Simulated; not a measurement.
**Changed inputs in constrained RPA: MnS2 (1H sheet)**

Aim: hold the target of a cRPA run on MnS2 (1H sheet) and move one thing at a time.

Main program and level: unnamed code; constrained RPA on LDA, plane waves, PAW.

### Step 1. Set-up

The cell holds 3 atoms: 1 Mn and 2 S. Its edges and angles: a = 3.030 Å, b = 3.030 Å, c = 30.002 Å, α = 90.0°, β = 90.0°, γ = 120.0°. Vacuum lies along c.

The structure was relaxed with LDA. The structure was generated from a model, not taken from a measurement. The runs that relaxed it are not among those shown. The program's search for lower electronic states was switched off, so nothing shows that the state found is the lowest. The default PAW set here is soft_2. Its files were made with PBE. The Coulomb interaction is cut off across the vacuum.

### Step 2. Base: Mn d + anion p, bands v8 to c3, 6×6×1 mesh, medium accuracy

Constrained RPA screens the interaction with every transition except those inside the target bands, which a later many-body model would treat itself.

input.yaml reads:

```yaml
crystal:
  lattice:
    - [-2.62371662, 1.5148035, 0.0]
    - [0.0, -3.029607, 0.0]
    - [0.0, 0.0, 30.0017365]
  atoms:
    - { symbol: Mn, position: [0.0, 0.0, 0.3131624804] }
    - { symbol: S, position: [0.3333333333, 0.6666666667, 0.3587671398] }
    - { symbol: S, position: [0.3333333333, 0.6666666667, 0.2675578209] }
  periodic: [true, true, false]
kpoints:
  mp_grid: { grid: [12, 12, 1] }
hamiltonian:
  xc: lda
scf:
  occupations: { method: gaussian, width: 0.08 }
  n_extra_bands: 19
  max_iter: 150
  lower_state_search: "off"
output:
  crpa:
    kmesh: [6, 6, 1]
    target_bands: [v8, c3]
    projections: [{ species: Mn, l: d, shell: 3 }, { species: S, l: p, shell: 3 }]
  local_orbitals:
    kmesh: [12, 12, 1]
    orbitals: [{ species: Mn, l: d, shell: 3 }, { species: S, l: p, shell: 3 }]
    window: { bands: [v8, c3] }
    seedname: lo
```

Started as:

```bash
dft run input.yaml --threads 4 --pin off --max-ram 14745MiB --backend cpu --events-out ev --progress --plain --runs-dir out
```

Numbers of over 12 decimals in the logs are rounded to 6 here.

What it wrote:

```text
scf.n_extra_bands = 19 over 14 filled bands (N_el = 27.0): the run solves 33 bands
Engine: dft, aarch64-unknown-linux-gnu
Pseudopotentials: kind: paw
Pseudopotential: Mn, paw, valence charge 15, recommended cutoff 420 eV (normal), Mn.paw
Pseudopotential: S, paw, valence charge 6, recommended cutoff 420 eV (normal), S.paw
Functional definition: SPW92
  exchange = slater_x
  correlation = pw_c
Crystal: 3 atoms, lattice volume = 238.479 Å³
Basis set: ecut = 420 eV, 4589 PW (Γ)
Bands: 33, of which v1, the nominal top of the filled ones, is band 14 counted from 1 (13 counted from 0)
Symmetry: 12 space group operations
Space group: P-6m2 (ITA 187), of the structure as read, at distance tolerance 6.2e-5 Å
k-points: 19 of 144 (time reversal used)
Non-local potential: Mn, projectors of the file, l = 0: 3, l = 1: 2, l = 2: 3, l = 3: 1
Non-local potential: S, projectors of the file, l = 0: 2, l = 1: 2, l = 2: 2
PAW form: soft (Blöchl's): semilocal exchange-correlation on the pseudo side does not see the compensation charge
PAW frozen core: Mn, regenerated for the run's functional, and the local potential with it (the file was generated under x = pbe(κ = 0.804, μ = 0.219515), c = pbe(β = 0.066725))
PAW frozen core: S, regenerated for the run's functional, and the local potential with it (the file was generated under x = pbe(κ = 0.804, μ = 0.219515), c = pbe(β = 0.066725))
PAW one-centre angular grid: Mn, 590 points (default); XC on 64 Gauss nodes
PAW one-centre angular grid: S, 110 points (default); XC on 64 Gauss nodes
Initial density: superposition of atomic densities (neutral atoms: chi_scale 0, normalization atom), corrected by the library's trained network
Initial wavefunctions: pseudopotential atomic-orbital guess
Functional: x = slater, c = lda
SCF iter   1: F=—  HF=-5581.946090 eV  |F-HF|=—  |Δ(HF+E_count)|=         —  Δρ=1.27e-2  dr2=6.85e-1  ethr=1.77e-3  ⟨swp⟩=11.9  Hψ=5181  notcnv=0  defer=133
preconditioner: auto → LDOS  [metal: Δε(μ)=0.013 eV  Ē_g=14.045 eV  σ=0.080 eV  W_gap=0.09  n_scr=18 (ndim 8)  ℏωp=10.5 eV  f_vac=0.775  D(μ)=3.03/eV (n_scr^D=14)  β→1.0]
SCF iter   2: F=—  HF=-5581.907480 eV  |F-HF|=—  |Δ(HF+E_count)|=   3.86e-2  Δρ=7.85e-3  dr2=1.56e-1  ethr=1.77e-3  ⟨swp⟩=2.5  Hψ=917  notcnv=0  defer=251
SCF iter   3: F=—  HF=-5581.882772 eV  |F-HF|=—  |Δ(HF+E_count)|=   2.47e-2  Δρ=1.63e-3  dr2=3.96e-3  ethr=5.77e-4  ⟨swp⟩=2.9  Hψ=669  notcnv=0  defer=251
SCF iter   4: F=—  HF=-5581.884412 eV  |F-HF|=—  |Δ(HF+E_count)|=   1.64e-3  Δρ=5.45e-4  dr2=3.76e-4  ethr=1.47e-5  ⟨swp⟩=3.4  Hψ=889  notcnv=0  defer=251
SCF iter   5: F=—  HF=-5581.884790 eV  |F-HF|=—  |Δ(HF+E_count)|=   3.78e-4  Δρ=1.57e-4  dr2=3.97e-5  ethr=1.39e-6  ⟨swp⟩=3.0  Hψ=765  notcnv=0  defer=251
[...]
cRPA screening: q 29/36 (q-point 18)
cRPA screening: q 31/36 (q-point 19)
cRPA screening: q 33/36 (q-point 20)
SCF converged after 8 iterations
Free energy (F): -5581.884842 eV
Harris-Foulkes:  -5581.884842 eV  (|F-HF|=2.27e-7)
Internal energy: -5581.876091 eV  (E = F + TS)
E sigma→0 (E₀):  -5581.880467 eV
Entropy (-TS):   -0.008750 eV (-2.917 meV/atom)
Fermi energy:    -5.090561 eV
--- Per-component energies (eV) ---
  E_band       = -697.267097
  E_kinetic    = 528.184324
  E_local      = -54820.462921  (includes V_loc(G=0)·N_el)
  E_nonlocal   = 301.436751
  E_hartree    = 26962.582032
  E_xc         = -308.787376
  E_vxc        = -325.161333  (∫ρ·V_xc dr)
  E_paw        = -2377.825524  (= ΣΔE_a)
  E_vpaw       = -306.415620  (= ΣTr[D̂ρ^β])
  E_aug_tail   = -0.000006  (compensation charges beyond the density's cutoff)
  E_ewald      = 24132.306282
  E_core_change = 0.690348  (= ΣΔE_core)
  E_smearing   = -0.008750  (= −TS)
  E_closure    = -0.000000  (closes the sum)
  Σ components = -5581.884842   (vs F -5581.884842, Δ=0.00e0)
--- Band table (eV; the first three rows and the last of 19) ---
  k-point 0: bands = [... 10 lower, -7.6875, -7.5608, -6.1529, -3.3441, -3.3441, -3.0817, -3.0817, -0.6385, ... 15 higher]
  k-point 1: bands = [... 10 lower, -7.8110, -7.1839, -6.1948, -3.6543, -3.4820, -3.2776, -3.2649, -0.4892, ... 15 higher]
  k-point 2: bands = [... 10 lower, -8.1174, -6.9742, -6.3792, -4.1910, -4.1047, -3.7520, -3.0853, -0.0900, ... 15 higher]
  k-point 18: bands = [... 10 lower, -9.6270, -7.6527, -6.4694, -5.6628, -4.2917, -4.1478, -2.5173, -0.0252, ... 15 higher]
  the weakly bound empty levels are not read free of the cell's end (no_gap_told)
--- cRPA (band scheme, projected local orbitals): target bands 7..17 (1-based), 11 Wannier function(s), 6×6×1 mesh, 34 bands' worth read of 39 solved, ecut_chi 136.0 eV, v(q+G=0) probe_charge, pair densities all_electron ---
  χ-basis size per q: N_G = 821..876
  window electrons = 15.0000, filled by tetrahedron_uncorrected; constrained ε̄⁻¹(q = 0, 0) head = 0.819612; min gauge Gram eig = 0.7406
  Kanamori averages over each shell's own Wannier functions (sites counted from 0, functions from 1):
  Each shell's averages of U are screened by what lies outside the whole window alone: parameters of one model of all the shells.
    Site 0, 3D, 5 of 5 d orbitals (Wannier functions 1, 2, 3, 4, 5; wannier90's mr 1, 2, 3, 4, 5):
      screened: U = 8.4524 eV, U' = 7.3120 eV, J = 0.5688 eV
      screened, to within: U = 2.1e-2 eV, U' = 2.1e-2 eV, J = 9.0e-4 eV
      bare: V = 20.5705 eV, V' = 19.1640 eV, J = 0.7004 eV
    Site 1, 3P, 3 of 3 p orbitals (Wannier functions 6, 7, 8; wannier90's mr 1, 2, 3):
      screened: U = 6.7483 eV, U' = 5.8123 eV, J = 0.4698 eV
      screened, to within: U = 1.6e-2 eV, U' = 1.6e-2 eV, J = 7.2e-4 eV
      bare: V = 12.6394 eV, V' = 11.2451 eV, J = 0.6989 eV
    Site 2, 3P, 3 of 3 p orbitals (Wannier functions 9, 10, 11; wannier90's mr 1, 2, 3):
      screened: U = 6.7483 eV, U' = 5.8123 eV, J = 0.4698 eV
      screened, to within: U = 1.6e-2 eV, U' = 1.6e-2 eV, J = 7.2e-4 eV
      bare: V = 12.6394 eV, V' = 11.2451 eV, J = 0.6989 eV
  Hermiticity witness max|P − P†| over intra, direct and exchange elements: 1.24e-14 eV (screened), 3.55e-15 eV (bare)
  Reality witness max|Im| over intra, direct and exchange elements: 9.46e-9 eV (screened), 7.65e-12 eV (bare)
```

The job ended after 10 min (4 threads of Arm Neoverse V1, shared host; peak memory 1.9 GiB; 40 min of CPU time).

Reading the cycles: dr2 is the Hartree energy of the density residual (eV), the measure of convergence; HF is the Harris–Foulkes estimate of the energy, which meets the free energy F at convergence.

This step gave:

* U: 8.452 eV
* U prime (inter-orbital): 7.312 eV
* J: 0.5688 eV
* bare V: 20.57 eV
* bare J: 0.7004 eV
* stated bound on U: 0.02074 eV
* U over bare V: 0.4109
* electrons in the window: 15
* head of the constrained inverse dielectric matrix: 0.8196
* least eigenvalue of the projection's overlap: 0.7406
* target functions: 11
* bands in the sums: 34
* r.m.s. miss of the model bands: 3.47e-4 eV
* width of the target bands: 10.20 eV
* weight of the projected orbitals in the window: 0.9478

On the Mn d shell, screening brings the on-site interaction from 20.6 eV down to U = 8.45 eV.

### Step 3. Changed: accuracy high

Changes to input.yaml since step 2:

```diff
@@ -24,6 +24,2 @@
     projections: [{ species: Mn, l: d, shell: 3 }, { species: S, l: p, shell: 3 }]
-  local_orbitals:
-    kmesh: [12, 12, 1]
-    orbitals: [{ species: Mn, l: d, shell: 3 }, { species: S, l: p, shell: 3 }]
-    window: { bands: [v8, c3] }
-    seedname: lo
+    accuracy: high
```

What it wrote:

```text
[...]
Crystal: 3 atoms, lattice volume = 238.479 Å³
Basis set: ecut = 420 eV, 4589 PW (Γ)
Bands: 33, of which v1, the nominal top of the filled ones, is band 14 counted from 1 (13 counted from 0)
Symmetry: 12 space group operations
[...]
k-points: 19 of 144 (time reversal used)
[...]
SCF iter   1: F=—  HF=-5581.946090 eV  |F-HF|=—  |Δ(HF+E_count)|=         —  Δρ=1.27e-2  dr2=6.85e-1  ethr=1.77e-3  ⟨swp⟩=11.9  Hψ=5181  notcnv=0  defer=133
[...]
SCF iter   8: F=-5581.884842 eV  HF=-5581.884842 eV  |F-HF|=2.27e-7  |Δ(HF+E_count)|=   2.99e-6  Δρ=1.95e-6  dr2=7.59e-9  ethr=3.70e-10  ⟨swp⟩=18.5  Hψ=5795  notcnv=0
SCF 1 converged in 8 iterations: F = -5581.884842 eV  dr2 = 7.59e-9
[...]
NSCF: frozen V_eff on 7 k-points
[...]
cRPA screening: q 1/36
cRPA screening: q 2/36
cRPA screening: q 4/36 (q-point 3)
cRPA screening: q 6/36 (q-point 4)
cRPA screening: q 7/36
[...]
k-point 2: bands = [... 10 lower, -8.1174, -6.9742, -6.3792, -4.1910, -4.1047, -3.7520, -3.0853, -0.0900, ... 15 higher]
  k-point 18: bands = [... 10 lower, -9.6270, -7.6527, -6.4694, -5.6628, -4.2917, -4.1478, -2.5173, -0.0252, ... 15 higher]
  the weakly bound empty levels are not read free of the cell's end (no_gap_told)
[...]
χ-basis size per q: N_G = 821..876
[...]
screened: U = 8.4569 eV, U' = 7.3162 eV, J = 0.5689 eV
      screened, to within: U = 2.5e-3 eV, U' = 2.5e-3 eV, J = 1.2e-4 eV
      bare: V = 20.5705 eV, V' = 19.1640 eV, J = 0.7004 eV
    Site 1, 3P, 3 of 3 p orbitals (Wannier functions 6, 7, 8; wannier90's mr 1, 2, 3):
      screened: U = 6.7503 eV, U' = 5.8140 eV, J = 0.4700 eV
      screened, to within: U = 1.9e-3 eV, U' = 1.9e-3 eV, J = 8.5e-5 eV
      bare: V = 12.6394 eV, V' = 11.2451 eV, J = 0.6989 eV
    Site 2, 3P, 3 of 3 p orbitals (Wannier functions 9, 10, 11; wannier90's mr 1, 2, 3):
      screened: U = 6.7503 eV, U' = 5.8140 eV, J = 0.4700 eV
      screened, to within: U = 1.9e-3 eV, U' = 1.9e-3 eV, J = 8.5e-5 eV
      bare: V = 12.6394 eV, V' = 11.2451 eV, J = 0.6989 eV
[...]
[key lines of the parts left out:]
SCF converged after 8 iterations
Free energy (F): -5581.884842 eV
Fermi energy:    -5.090561 eV
```

The job ended after 13 min (4 threads; peak memory 2 GiB; 51 min of CPU time).

This step gave:

```
U                                                 : 8.457 eV
U prime (inter-orbital)                           : 7.316 eV
J                                                 : 0.5689 eV
bare V                                            : 20.57 eV
bare J                                            : 0.7004 eV
stated bound on U                                 : 0.002450 eV
U over bare V                                     : 0.4111
electrons in the window                           : 15
head of the constrained inverse dielectric matrix : 0.8196
least eigenvalue of the projection's overlap      : 0.7406
target functions                                  : 11
bands in the sums                                 : 34
width of the target bands                         : 10.20 eV
weight of the projected orbitals in the window    : 0.9478
```

On the Mn d shell, screening brings the on-site interaction from 20.6 eV down to U = 8.46 eV.

### Step 4. Changed: sums over states on smooth products

Changes to input.yaml since step 3:

```diff
@@ -24,2 +24,5 @@
     projections: [{ species: Mn, l: d, shell: 3 }, { species: S, l: p, shell: 3 }]
-    accuracy: high
+    accuracy: sum_over_states
+    pair_densities: pseudo
+    n_empty_bands: 28
+    ecut_chi: 136
```

What it wrote:

```text
[...]
Crystal: 3 atoms, lattice volume = 238.479 Å³
Basis set: ecut = 420 eV, 4589 PW (Γ)
Bands: 33, of which v1, the nominal top of the filled ones, is band 14 counted from 1 (13 counted from 0)
Symmetry: 12 space group operations
[...]
k-points: 19 of 144 (time reversal used)
[...]
screened: U = 9.4067 eV, U' = 8.0531 eV, J = 0.6778 eV
      bare: V = 20.5705 eV, V' = 19.1640 eV, J = 0.7004 eV
    Site 1, 3P, 3 of 3 p orbitals (Wannier functions 6, 7, 8; wannier90's mr 1, 2, 3):
      screened: U = 7.2442 eV, U' = 6.1202 eV, J = 0.5651 eV
      bare: V = 12.6394 eV, V' = 11.2451 eV, J = 0.6989 eV
    Site 2, 3P, 3 of 3 p orbitals (Wannier functions 9, 10, 11; wannier90's mr 1, 2, 3):
      screened: U = 7.2442 eV, U' = 6.1202 eV, J = 0.5651 eV
      bare: V = 12.6394 eV, V' = 11.2451 eV, J = 0.6989 eV
[...]
[key lines of the parts left out:]
SCF converged after 8 iterations
Free energy (F): -5581.884842 eV
Fermi energy:    -5.090561 eV
```

The job ended after 33 s (4 threads; peak memory 0.72 GiB; 2.1 min of CPU time).

This variant gives U = 9.41 eV against 8.45 eV. It is a finite sum over empty states with no bound on its error and stays out of the table below.

### Step 5. Changed: a keyword of another program

Changes to input.yaml since step 4:

```diff
@@ -24,5 +24,2 @@
     projections: [{ species: Mn, l: d, shell: 3 }, { species: S, l: p, shell: 3 }]
-    accuracy: sum_over_states
-    pair_densities: pseudo
-    n_empty_bands: 28
-    ecut_chi: 136
+    LDISENTANGLED: 1
```

What it wrote:

```text
Error: YAML parse error: error: line 25 column 5: unknown field `LDISENTANGLED`, expected one of accuracy, bounded_pairs, pair_densities, n_empty_bands, n_guard_bands, ecut_chi, kmesh, target_bands, projections
  --> <input>:25:5
   |
23 |     target_bands: [v8, c3]
24 |     projections: [{ species: Mn, l: d, shell: 3 }, { species: S, l: p…
25 |     LDISENTANGLED: 1
   |     ^ unknown field `LDISENTANGLED`, expected one of accuracy, bounded_pairs, pair_densities, n_empty_bands, n_guard_bands, ecut_chi, kmesh, target_bands, projections
```

Run time: 0.03 s. Hardware: 4 threads; peak memory 0.023 GiB.

The input was rejected at the start.

The program's message: “Error: YAML parse error: error: line 25 column 5: unknown field `LDISENTANGLED`, expected one of accuracy, bounded_pairs, pair_densities, n_empty_bands, n_guard_bands, ecut_chi, kmesh, target_bands, p …”

The fault put into this input: a keyword of another program.

[end of part 1 of 2]

[Paths, hosts, dates, memory and timing lines, banners, echoed tables and standing remarks are left out of the program output.]

[Logs are printed without paths, hosts, clocks, repeated set-up lines and the standing remarks that a program may print on its own settings, such as how far it seeks lower states.]

[Runs of the session that timed out or met a known fault of the program may be left out.]

[Hosts, paths, dates, database ids (printed as entryN), source tags and the programs' standing remarks are cut or masked in the printed files.]
